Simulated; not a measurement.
# SnGe (model cell, started as rocksalt type): a soft mode frozen in, part 2 of 3

Aim: this structure of SnGe (model cell, started as rocksalt type) is to be tested for unstable modes, and one is followed downhill.

DFT PBEsol, scalar-relativistic, plane waves, PAW.

So far, highest frequency on the path or at a solved wavevector (cm⁻¹): step 2 (response at finite wavevector) 159. Also lowest frequency on the path (cm⁻¹): step 2 -19.9.

The structure was built from a prototype and need not be the compound's stable phase.

**4. The mode frozen in, largest atomic shift 0.22 Å**

The atoms are moved along the unstable eigenvector, the largest shift by 0.22 Å, with the cell fixed.

input.yaml reads:

```yaml
crystal:
  lattice:
    - [0.0, -2.8519116412, -2.8519116412]
    - [0.0, 2.8519116412, -2.8519116412]
    - [5.7038232824, 0.0, 0.0]
  atoms:
    - { symbol: Sn, position: [0.5375973403, 0.5375973403, 0.5] }
    - { symbol: Sn, position: [-0.0375973403, -0.0375973403, 0.0] }
    - { symbol: Ge, position: [0.4614293801, 0.4614293801, 0.0] }
    - { symbol: Ge, position: [0.0385706199, 0.0385706199, 0.5] }
kpoints:
  mp_grid: { grid: [10, 10, 6] }
hamiltonian:
  xc: pbesol
scf:
  occupations: { method: methfessel_paxton, width: 0.15 }
output:
  forces: true
  stress: true
  eigenvalues: true
```

Started as:

```bash
dft run input.yaml --threads 4 --pin off --max-ram 7168MiB --backend cpu --events-out ev --progress --plain --runs-dir out
```

Numbers of over 12 decimals in the logs are rounded to 6 here.

The log of the run:

```text
[...]
Crystal: 4 atoms, lattice volume = 92.783 Å³
Basis set: ecut = 420 eV, 1827 PW (Γ), exchange–correlation on 54×54×80 points (8 copies of the dense FFT grid, shifted against one another)
Bands: 34, of which v1, the nominal top of the filled ones, is band 28 counted from 1 (27 counted from 0)
Symmetry: 8 space group operations
[...]
k-points: 124 of 600
[...]
k-point 0: bands = [... 24 lower, 7.8101, 8.0904, 10.0037, 10.3815, 10.5962, 10.8495, 13.6151, 16.2114, ... 2 higher]
  k-point 1: bands = [... 24 lower, 7.9144, 8.2061, 8.9528, 10.1714, 10.2945, 12.1831, 13.6382, 14.9594, ... 2 higher]
  k-point 2: bands = [... 24 lower, 7.8804, 8.4011, 8.5411, 9.6301, 9.6539, 12.4089, 13.8376, 14.1564, ... 2 higher]
  k-point 123: bands = [... 24 lower, 6.1148, 6.1148, 6.2333, 6.2333, 12.8561, 12.8561, 13.3112, 13.3112, ... 2 higher]
[key lines of the parts left out:]
SCF converged after 8 iterations
Free energy (F): -20406.035623 eV
Fermi energy:    10.455743 eV
P = ⅓ Tr σ = -0.2129 GPa (-2.129 kbar)
```

Run time: 11 s. Hardware: 4 threads of Arm Neoverse N1, shared host; peak memory 0.58 GiB; 43 s of CPU time.

This step gave:

```yaml
pressure: -0.2129 GPa
energy_from_the_undistorted_cell: -1.496 meV/atom
```

The energy, extrapolated to zero smearing, is -1.50 meV/atom against the undistorted cell.

The run ends at a pressure of -0.21 GPa, with forces up to 0.012 eV/Å.

**5. Energy along the mode, all amplitudes (two of the runs are shown above)**

An imaginary frequency means negative curvature, so the energy should fall and then rise again as anharmonic terms take over.

Numbers from this step:

```
depth at the lowest point sampled  : 1.496 meV/atom
largest atomic shift at that point : 0.22 Å
```

Energy from the parent against largest atomic shift:

```
largest atomic shift (Å)  energy from the parent (meV/atom)
                   0.000                                  0
                   0.040                             -0.087
                   0.080                              -0.33
                   0.140                             -0.864
                   0.220                              -1.50
                   0.320                             -0.608
                   0.450                               5.95
```

Displacement at unit largest shift by atom:

```
atom  x (Å)  y (Å)  z (Å)  size
 Sn1   0.00   0.00  -0.97  0.97
 Sn2   0.00   0.00   0.97  0.97
 Ge3   0.00   0.00   1.00  1.00
 Ge4   0.00   0.00  -1.00  1.00
```

The lowest of the steps tried is at 0.22 Å, 1.50 meV/atom below the parent; the bottom of the well need not coincide with a step.

**6. Relaxing from the distorted cell**

Starting from the lowest point found, all atoms and the cell are let go, so that strain and other modes of the same symmetry can join in.

Changes to input.yaml since step 4:

```diff
@@ -20 +20,10 @@
   eigenvalues: true
+  write_density: true
+  write_potential: true
+  elf: true
+  volumetric_format: npy
+relax:
+  adjacent_minimum: "off"
+  f_tol: 0.002
+  max_steps: 120
+  cell: { stress_tol: 0.03 }
```

The log of the run:

```text
[...]
Crystal: 4 atoms, lattice volume = 92.783 Å³
Basis set: ecut = 420 eV, 1827 PW (Γ), exchange–correlation on 54×54×80 points (8 copies of the dense FFT grid, shifted against one another)
Bands: 34, of which v1, the nominal top of the filled ones, is band 28 counted from 1 (27 counted from 0)
Symmetry: 8 space group operations
[...]
k-points: 124 of 600
[...]
SCF iter   1: F=—  HF=-20406.040391 eV  |F-HF|=—  |Δ(HF+E_count)|=         —  Δρ=2.54e-3  dr2=5.06e-3  ethr=1.77e-3  ⟨swp⟩=6.3  Hψ=17019  notcnv=0
[...]
SCF iter   8: F=-20406.035623 eV  HF=-20406.035623 eV  |F-HF|=1.86e-8  |Δ(HF+E_count)|=   5.72e-8  S|Δr|=    0.00e0  Δρ=4.54e-6  dr2=2.30e-8  ethr=1.79e-10  ⟨swp⟩=11.2  Hψ=30262  notcnv=0
SCF 1 converged in 8 iterations: F = -20406.035623 eV  dr2 = 2.30e-8
[...]
relax step   1: F+E_penalty+E_count = -20406.03562309 eV  Δ(F+E_penalty+E_count) = +0.000e0 eV  max|allowed force component| = 1.162e-2 eV/Å  Δτ_max = 0.0000 Å  P = -0.213 GPa  Ω = 92.783 Å³  (8 SCF iters, dr2 threshold 1.00e-7 eV, accepted)
Crystal: 4 atoms, lattice volume = 91.978 Å³
Basis set: ecut = 420 eV, 1819 PW (Γ), exchange–correlation on 54×54×80 points (8 copies of the dense FFT grid, shifted against one another)
[...]
SCF iter   5: F=-20406.045111 eV  HF=-20406.045111 eV  |F-HF|=1.02e-7  |Δ(HF+E_count)|=   2.84e-8  S|Δr|=    0.00e0  Δρ=7.58e-6  dr2=5.34e-8  ethr=7.14e-10  ⟨swp⟩=8.8  Hψ=27179  notcnv=0
SCF 2 converged in 5 iterations: F = -20406.045111 eV  dr2 = 5.34e-8
relax step   2: F+E_penalty+E_count = -20406.04511090 eV  Δ(F+E_penalty+E_count) = -9.488e-3 eV  max|allowed force component| = 2.156e-2 eV/Å  Δτ_max = 0.0239 Å  P = +0.256 GPa  Ω = 91.978 Å³  energy of the carried Pulay correction = +1.795e-4 eV  (5 SCF iters, dr2 threshold 4.00e-7 eV, accepted)
Crystal: 4 atoms, lattice volume = 91.166 Å³
Basis set: ecut = 420 eV, 1799 PW (Γ), exchange–correlation on 54×54×80 points (8 copies of the dense FFT grid, shifted against one another)
[...]
SCF iter   7: F=-20406.093216 eV  HF=-20406.093216 eV  |F-HF|=3.21e-8  |Δ(HF+E_count)|=   2.04e-7  S|Δr|=    0.00e0  Δρ=7.64e-6  dr2=4.47e-8  ethr=3.63e-10  ⟨swp⟩=9.0  Hψ=27304  notcnv=0
SCF 3 converged in 7 iterations: F = -20406.093216 eV  dr2 = 4.47e-8
relax step   3: F+E_penalty+E_count = -20406.09321554 eV  Δ(F+E_penalty+E_count) = -4.810e-2 eV  max|allowed force component| = 9.548e-2 eV/Å  Δτ_max = 0.1950 Å  P = +0.068 GPa  Ω = 91.166 Å³  energy of the carried Pulay correction = +3.623e-4 eV  (7 SCF iters, dr2 threshold 4.00e-7 eV, accepted)
[... from here on, the SCF cycles and remarks between the steps are left out ...]
relax step   4: F+E_penalty+E_count = -20406.11226593 eV  Δ(F+E_penalty+E_count) = -1.905e-2 eV  max|allowed force component| = 1.375e-1 eV/Å  Δτ_max = 0.1705 Å  P = +0.492 GPa  Ω = 89.875 Å³  energy of the carried Pulay correction = +6.563e-4 eV  (7 SCF iters, dr2 threshold 4.00e-7 eV, accepted)
relax step   5: F+E_penalty+E_count = -20406.12101547 eV  Δ(F+E_penalty+E_count) = -8.750e-3 eV  max|allowed force component| = 6.311e-2 eV/Å  Δτ_max = 0.1520 Å  P = +0.139 GPa  Ω = 90.096 Å³  energy of the carried Pulay correction = +6.057e-4 eV  (6 SCF iters, dr2 threshold 4.00e-7 eV, accepted)
relax step   6: F+E_penalty+E_count = -20406.12500303 eV  Δ(F+E_penalty+E_count) = -3.988e-3 eV  max|allowed force component| = 2.238e-2 eV/Å  Δτ_max = 0.0538 Å  P = -0.142 GPa  Ω = 90.430 Å³  energy of the carried Pulay correction = +5.295e-4 eV  (5 SCF iters, dr2 threshold 4.00e-7 eV, accepted)
relax step   7: F+E_penalty+E_count = -20406.12531559 eV  Δ(F+E_penalty+E_count) = -3.126e-4 eV  max|allowed force component| = 7.935e-3 eV/Å  Δτ_max = 0.0145 Å  P = +0.209 GPa  Ω = 89.928 Å³  energy of the carried Pulay correction = +6.441e-4 eV  (4 SCF iters, dr2 threshold 4.00e-7 eV, accepted)
relax step   8: F+E_penalty+E_count = -20406.12586228 eV  Δ(F+E_penalty+E_count) = -5.467e-4 eV  max|allowed force component| = 8.737e-3 eV/Å  Δτ_max = 0.0092 Å  P = +0.002 GPa  Ω = 90.199 Å³  energy of the carried Pulay correction = +5.821e-4 eV  (4 SCF iters, dr2 threshold 4.00e-7 eV, accepted)
relax step   9: F+E_penalty+E_count = -20406.12593501 eV  Δ(F+E_penalty+E_count) = -7.274e-5 eV  max|allowed force component| = 2.493e-3 eV/Å  Δτ_max = 0.0068 Å  P = +0.005 GPa  Ω = 90.206 Å³  energy of the carried Pulay correction = +5.805e-4 eV  (6 SCF iters, dr2 threshold 1.67e-8 eV, accepted)
relax step  10: F+E_penalty+E_count = -20406.12593561 eV  Δ(F+E_penalty+E_count) = -6.019e-7 eV  max|allowed force component| = 2.163e-4 eV/Å  Δτ_max = 0.0011 Å  P = -0.004 GPa  Ω = 90.216 Å³  energy of the carried Pulay correction = +5.783e-4 eV  (5 SCF iters, dr2 threshold 3.88e-10 eV, accepted)
Basis set: ecut = 420 eV, 1755 PW (Γ), exchange–correlation on 60×60×72 points (8 copies of the dense FFT grid, shifted against one another)
[...]
SCF iter   7: F=-20406.125848 eV  HF=-20406.125848 eV  |F-HF|=7.28e-12  |Δ(HF+E_count)|=  7.28e-12  S|Δr|=    0.00e0  Δρ=8.67e-8  dr2=5.73e-12  ethr=1.00e-12  ⟨swp⟩=5.0  Hψ=18999  notcnv=0
SCF 11 converged in 7 iterations: F = -20406.125848 eV  dr2 = 5.73e-12
relax step  11: F+E_penalty+E_count = -20406.12584827 eV  Δ(F+E_penalty+E_count) = +8.735e-5 eV  max|allowed force component| = 4.129e-4 eV/Å  Δτ_max = 0.0000 Å  P = -0.000 GPa  Ω = 90.216 Å³  stress off target by 1.98e-2 GPa  SCF on the basis re-selected at this cell (its energy is not comparable with the rows above)  (7 SCF iters)
basis re-selected at this cell: Δ(F+E_penalty+E_count) = +8.735e-5 eV, ΔP = +0.004 GPa vs the last step (what re-selecting the basis moved, of the pressure what is left beyond the Pulay correction that the steps carried, after the strain that the cell walked since its last selection, with what the two solves' SCF thresholds leave and, on support functions, any second-order correction that the steps lacked; it is no measure of the basis error at this ecutwfc). The dense FFT grid was sized anew with the basis: this SCF ran on 30×30×36 points, the steps before it on 27×27×40, so part of this shift can come from that change (see relax.cell in the input reference). [rest of the remark cut]
SCF converged after 7 iterations
[...]
Free energy (F): -20406.125848 eV
[...]
Internal energy: -20406.127132 eV  (E = F + TS)
E sigma→0 (E₀):  -20406.126169 eV
Entropy (-TS):   0.001283 eV (0.321 meV/atom)
Fermi energy:    10.964121 eV
Step filling:    the computed levels leave a gap of 0.0007 eV = 0.0 smearing widths at the electron count; against every level under it full and every level over it empty, smearing changes F+E_penalty+E_count by -0.392 meV and its σ→0 estimate by -0.713 meV
[...]
--- Forces (eV/Å), atoms counted from 1 ---
  atom   1  Sn     0.00000000     0.00000000    -0.00041294
  atom   2  Sn     0.00000000     0.00000000     0.00041294
  atom   3  Ge     0.00000000     0.00000000    -0.00033671
  atom   4  Ge     0.00000000     0.00000000     0.00033671
  max |Σ_I F_I| component: 1.63e-19 eV/Å
--- Stress (GPa, compression-positive) ---
       -0.018331       0.000000       0.000000
        0.000000      -0.002105       0.000000
        0.000000       0.000000       0.019831
  P = ⅓ Tr σ = -0.0002 GPa (-0.002 kbar)
--- Band table (eV; the first three rows and the last of 124) ---
  k-point 0: bands = [... 24 lower, 6.6028, 8.8445, 9.2352, 11.4892, 11.7063, 12.7075, 13.5612, 14.9719, ... 2 higher]
  k-point 1: bands = [... 24 lower, 7.0855, 8.9072, 9.2545, 10.3456, 10.7263, 13.9929, 14.7621, 15.0853, ... 2 higher]
  k-point 2: bands = [... 24 lower, 9.0614, 9.0960, 9.1152, 9.2737, 9.5491, 14.3665, 14.3703, 14.5291, ... 2 higher]
  k-point 123: bands = [... 24 lower, 5.8749, 5.8749, 6.8378, 6.8378, 14.1641, 14.1641, 15.4020, 15.4020, ... 2 higher]
--- Relaxed structure (10 steps of the walk, 10 accepted, 1 SCFs on fresh bases) ---
  F+E_penalty+E_count = -20406.12584827 eV   max|allowed force component| = 4.129e-4 eV/Å   (the final SCF, on the basis selected at the relaxed cell)
  cell:  # Å, volume = 90.2158 Å³
    - [0.0, -2.844795, -3.020949]
    - [0.0, 2.844795, -3.020949]
    - [5.248782, 0.0, 0.0]
  atoms:
    - { symbol: Sn, position: [0.605942, 0.605942, 0.5] }
    - { symbol: Sn, position: [-0.105942, -0.105942, 0.0] }
    - { symbol: Ge, position: [0.376048, 0.376048, 0.0] }
    - { symbol: Ge, position: [0.123952, 0.123952, 0.5] }
```

The job ended after 2.3 min (4 threads; peak memory 0.62 GiB).

Relaxation path:

```
step  energy less that of the first step (eV)  largest force component (eV/Å)  pressure (GPa)  volume (Å³)
   1                                   0.0000                          0.0116           -0.21        92.78
   2                                  -0.0095                          0.0216            0.26        91.98
   3                                  -0.0576                          0.0955            0.07        91.17
   4                                  -0.0766                          0.1375            0.49        89.88
   5                                  -0.0854                          0.0631            0.14        90.10
   6                                  -0.0894                          0.0224           -0.14        90.43
   7                                  -0.0897                          0.0079            0.21        89.93
   8                                  -0.0902                          0.0087            0.00        90.20
   9                                  -0.0903                          0.0025            0.01        90.21
  10                                  -0.0903                          0.0002            0.00        90.22
 11*                                  -0.0902                          0.0004            0.00        90.22
```

Relaxation steps marked * repeat the geometry before them on a plane-wave basis chosen anew for their cell, so energy and pressure can jump there.

Forces are held to the 8 operations that the run works with; a distortion that breaks them can't arise in this run.

```
conventional cell, symmetrised  before  after  change
                         a (Å)   5.704  5.690  -0.2 %
                         b (Å)   5.704  6.042  +5.9 %
                         c (Å)   5.704  5.249  -8.0 %
              volume (Å³/atom)   23.20  22.55  -2.8 %
```

The atoms that moved most (Å, as changes of fractional coordinates times the final cell):

```
atom     dx     dy      dz  length
 Ge4  0.000  0.000  -0.516   0.516
 Ge3  0.000  0.000   0.516   0.516
 Sn2  0.000  0.000   0.413   0.413
 Sn1  0.000  0.000  -0.413   0.413
```

Numbers from this step:

```
pressure        : -2.02e-4 GPa
volume per atom : 22.55 Å³
```

Valence density in the bc plane of the conventional cell at fractional x = 0.000, with atoms of Sn and Ge within 0.2 Å of it. It is the smooth field of the valence electrons, not physical close to the nuclei.

Values in e/Å³, 8 rows by 16 columns, each cell a mean:
```
 0  1  1  1  0  0  0  0  0  1  1  0  0  0  0  0
 1  6 11  6  1  0  0  0  2 14 23  5  1  0  0  0
 1  4  8  5  1  0  0  0  1  8 13  3  0  0  0  0
 0  0  1  0  0  0  0  0  0  0  0  0  0  0  0  0
 0  0  0  0  0  1  1  0  0  0  0  0  1  1  1  0
 1  0  0  0  2 15 23  4  1  0  0  1  4 10  9  3
 0  0  0  0  1  8 13  3  0  0  0  1  3  7  6  2
 0  0  0  0  0  0  0  0  0  0  0  0  0  1  0  0
```
Columns run along b (6.0 Å), rows up along c (5.2 Å), edges of the conventional cell, whose origin can differ from the input's. Atoms in or near the plane, at fractional coordinates: Sn at (0.86, 0.25), Sn at (0.14, 0.75), Ge at (0.63, 0.75), Ge at (0.37, 0.25).

ELF in the bc plane of the conventional cell at fractional x = 0.000, with atoms of Sn and Ge within 0.2 Å of it. It is the smooth field of the valence electrons, not physical close to the nuclei.

Ten even steps from '0' (0.00) to '9' (0.48), each cell a mean:
```
76667877888999777
65446778876689877
62014689841158876
51003689830048876
63125689863378877
76566778887899877
77778887788998777
77789988877876667
77799766898765446
67787312799752004
67787201699751003
67798524799763125
77789878887766566
87789998778887777
```
Columns run along b (6.0 Å), rows up along c (5.2 Å), edges of the conventional cell, whose origin can differ from the input's. Atoms in or near the plane, at fractional coordinates: Sn at (0.86, 0.25), Sn at (0.14, 0.75), Ge at (0.63, 0.75), Ge at (0.37, 0.25).

Electrostatic potential energy in the bc plane of the conventional cell at fractional x = 0.000, with atoms of Sn and Ge within 0.2 Å of it. With pseudopotentials it is smooth inside the atoms' cores, unlike the true potential.

Ten even steps from '0' (-28 eV) to '9' (36 eV), each cell a mean:
```
54445566554455665
43433555521135665
36984455300014565
38994355300013554
35763455410024565
43334566543345665
55555566655555555
56665545566654445
55654212456543443
35652000255536984
35652000145437995
45653100255534763
56655333556543334
55555555566555555
```
Columns run along b (6.0 Å; values clipped at the 3rd and 97th percentile), rows up along c (5.2 Å), edges of the conventional cell, whose origin can differ from the input's. Atoms in or near the plane, at fractional coordinates: Sn at (0.86, 0.25), Sn at (0.14, 0.75), Ge at (0.63, 0.75), Ge at (0.37, 0.25).

The distorted start has space group Cmcm; the relaxation ends in Cmcm.

**7. The new phase in its own primitive cell**

The relaxed structure is symmetrised, reduced to its primitive cell and relaxed tightly, as its phonons need.

input.yaml reads:

```yaml
crystal:
  lattice:
    - [2.8447948776, -3.0209486456, 0.0]
    - [2.8447948776, 3.0209486456, 0.0]
    - [0.0, 0.0, 5.2487818532]
  atoms:
    - { symbol: Sn, position: [0.1440575851, 0.8559424149, 0.25] }
    - { symbol: Sn, position: [0.8559424149, 0.1440575851, 0.75] }
    - { symbol: Ge, position: [0.3739519342, 0.6260480658, 0.75] }
    - { symbol: Ge, position: [0.6260480658, 0.3739519342, 0.25] }
kpoints:
  mp_grid: { grid: [10, 10, 8] }
hamiltonian:
  xc: pbesol
scf:
  occupations: { method: methfessel_paxton, width: 0.15 }
output:
  forces: true
  stress: true
  eigenvalues: true
relax:
  adjacent_minimum: "off"
  f_tol: 0.001
  max_steps: 60
  cell: { stress_tol: 0.01 }
```

The log of the run:

```text
[...]
Crystal: 4 atoms, lattice volume = 90.216 Å³
Basis set: ecut = 420 eV, 1755 PW (Γ), exchange–correlation on 60×60×72 points (8 copies of the dense FFT grid, shifted against one another)
Bands: 34, of which v1, the nominal top of the filled ones, is band 28 counted from 1 (27 counted from 0)
Symmetry: 8 space group operations
[...]
k-points: 155 of 800
[...]
--- Relaxed structure (9 steps of the walk, 9 accepted, 1 SCFs on fresh bases) ---
[...]
cell:  # Å, volume = 90.3314 Å³
    - [2.824054, -3.044377, 0]
    - [2.824054, 3.044377, 0]
    - [0, 0, 5.253361]
  atoms:
    - { symbol: Sn, position: [0.143421, 0.856579, 0.25] }
    - { symbol: Sn, position: [0.856579, 0.143421, 0.75] }
    - { symbol: Ge, position: [0.386404, 0.613596, 0.75] }
    - { symbol: Ge, position: [0.613596, 0.386404, 0.25] }
[key lines of the parts left out:]
SCF converged after 7 iterations
Free energy (F): -20406.126538 eV
Fermi energy:    10.913102 eV
P = ⅓ Tr σ = -0.0004 GPa (-0.004 kbar)
```

The job ended after 2 min (4 threads; peak memory 0.68 GiB; 7.7 min of CPU time).

Relaxation path:

```
step  energy less that of the first step (eV)  largest force component (eV/Å)  pressure (GPa)  volume (Å³)
   1                                   0.0000                          0.0838           -0.03        90.22
   2                                  -0.0045                          0.0143           -0.09        90.40
   3                                  -0.0060                          0.0226           -0.02        90.27
   4                                  -0.0065                          0.0187            0.03        90.21
   5                                  -0.0071                          0.0116            0.07        90.19
   6                                  -0.0076                          0.0041           -0.03        90.35
   7                                  -0.0076                          0.0007            0.03        90.29
   8                                  -0.0076                          0.0011           -0.01        90.35
   9                                  -0.0076                          0.0002            0.00        90.33
 10*                                  -0.0077                          0.0001            0.00        90.33
```

Relaxation steps marked * repeat the geometry before them on a plane-wave basis chosen anew for their cell, so energy and pressure can jump there.

Forces are held to the 8 operations that the run works with; a distortion that breaks them can't arise in this run.

```
conventional cell, symmetrised  before  after  change
                         a (Å)   5.690  5.648  -0.7 %
                         b (Å)   6.042  6.089  +0.8 %
                         c (Å)   5.249  5.253  +0.1 %
              volume (Å³/atom)   22.55  22.58  +0.1 %
```

The atoms that moved most (Å, as changes of fractional coordinates times the final cell):

```
atom     dx      dy     dz  length
 Ge3  0.000  -0.076  0.000   0.076
 Ge4  0.000   0.076  0.000   0.076
```

Final coordinates:

```xyz
4
Lattice="2.8241 -3.0444 0.0000 2.8241 3.0444 0.0000 0.0000 0.0000 5.2534" Properties=species:S:1:pos:R:3 pbc="T T T"
Sn    2.8241    2.1711    1.3133
Sn    2.8241   -2.1711    3.9400
Ge    2.8241    0.6917    3.9400
Ge    2.8241   -0.6917    1.3133
```

This step gave:

```yaml
pressure: -3.66e-4 GPa
volume_per_atom: 22.58 Å³
```

The largest force component left is 0.14 meV/Å and the pressure is 0.000 GPa, within the tolerances set. The cell now holds 22.58 Å³/atom.

(Continued in part 3 of 3.)

[Logs are printed without paths, hosts, clocks, repeated set-up lines and the standing remarks that a program may print on its own settings, such as how far it seeks lower states.]

[Hosts, paths, dates, database ids (printed as entryN), source tags and the programs' standing remarks are cut or masked in the printed files.]
